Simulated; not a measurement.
System: 1T-HgClI bilayer, AA.

The cell holds 6 atoms: 2 I, 2 Hg and 2 Cl. Its edges and angles: a = 3.882 Å, b = 3.882 Å, c = 27.268 Å, α = 90.0°, β = 90.0°, γ = 120.0°. Regions: layer 1: 1T-HgClI, 3 atoms (1 I, 1 Hg and 1 Cl); layer 2: 1T-HgClI, 3 atoms (1 I, 1 Hg and 1 Cl). Vacuum lies along c.

```xyz
6
Lattice="3.8825 0.0000 0.0000 -1.9412 3.3623 0.0000 0.0000 0.0000 27.2682" Properties=species:S:1:pos:R:3
I     1.9412    1.1208    9.0000
Hg    0.0000    0.0000   10.7891
Cl    0.0000    2.2416   12.2511
I     1.9412    1.1208   15.0109
Hg    0.0000    0.0000   16.7941
Cl    0.0000    2.2416   18.2682
```

Computed with an electronic-structure code: plane-wave DFT, RPBE-D3(BJ), built-in PAW. Run with cutoff 420 eV, 18×18×1 k-mesh, smearing width 0.02585 eV, 2 layers, stack 1T-HgClI bilayer (AA). Semilocal functionals give gaps that are too small, and excitons are not included. Spin-orbit coupling is left out, which matters for the bands of elements this heavy. RPBE with D3(BJ) overbinds, and the relaxed cell is some per cent too small.

Q: Predict the electronic bands.

The 88 valence electrons fill 44 bands exactly, which allows a gap. On this path the gap is indirect, 0.81 eV, with the valence top at Γ and the conduction bottom at M. The least direct gap is 1.08 eV.

The electronic bands at the labelled points (eV, zero at the Fermi level of the run, which the smearing sets inside the gap):

```tsv
point	band 41	band 42	band 43	band 44	band 45	band 46	band 47	band 48
Γ	-1.09	-1.09	-0.40	-0.40	0.68	1.84	3.59	3.95
halfway	-2.53	-1.57	-1.50	-0.78	1.16	2.03	3.87	4.67
M	-2.24	-1.75	-1.46	-0.98	0.40	1.24	3.76	4.50
halfway	-2.45	-2.22	-1.58	-1.34	0.77	1.52	4.38	5.14
K	-2.88	-2.22	-1.87	-1.28	0.84	1.73	4.37	5.22
halfway	-2.47	-2.01	-1.43	-1.22	1.28	2.04	4.20	4.99
Γ	-1.09	-1.09	-0.40	-0.40	0.68	1.84	3.59	3.95
```

Wall times in the study that this comes from, which may hold more runs than are used here (HgICl, 6 atoms), all on 4 threads of AMD EPYC 7R43 (Zen 3), shared host:

| run | level | k-mesh | cutoff | runs | wall time |
| --- | --- | --- | --- | --- | --- |
| cell relaxation | RPBE-D3(BJ) | 12×12×1 | 420 eV | 1 | 3.9 min |
| SCF, bands and DOS | RPBE-D3(BJ) | 18×18×1 | 420 eV | 2 | 63 to 69 s each |
| SCF and bands | RPBE-D3(BJ) | 18×18×1 | 420 eV | 4 | 50 to 54 s each |
| SCF | LDA | 6×6×1 | 420 eV | 2 | 8 to 8.4 s each |
| SCF | PBE | 6×6×1 | 420 eV | 2 | 7.4 to 8 s each |
| SCF | r2SCAN | 6×6×1 | 500 eV | 2 | 20 to 21 s each |
| SCF | HSE06 | 6×6×1 | 420 eV | 2 | 1.9 to 2 min each |
| SCF and bands (altered settings) | RPBE-D3(BJ) | 18×18×1 | 420 eV | 2 | 49 to 51 s each |

[Logs are printed without paths, hosts, clocks, repeated set-up lines and the standing remarks that a program may print on its own settings, such as how far it seeks lower states.]

[Hosts, paths, dates, database ids (printed as entryN), source tags and the programs' standing remarks are cut or masked in the printed files.]

[Maps of the electrostatic potential energy from the program leave out the sawtooth potential of an applied field or a dipole correction, so their vacuum need not be flat; planar profiles and work functions include it.]
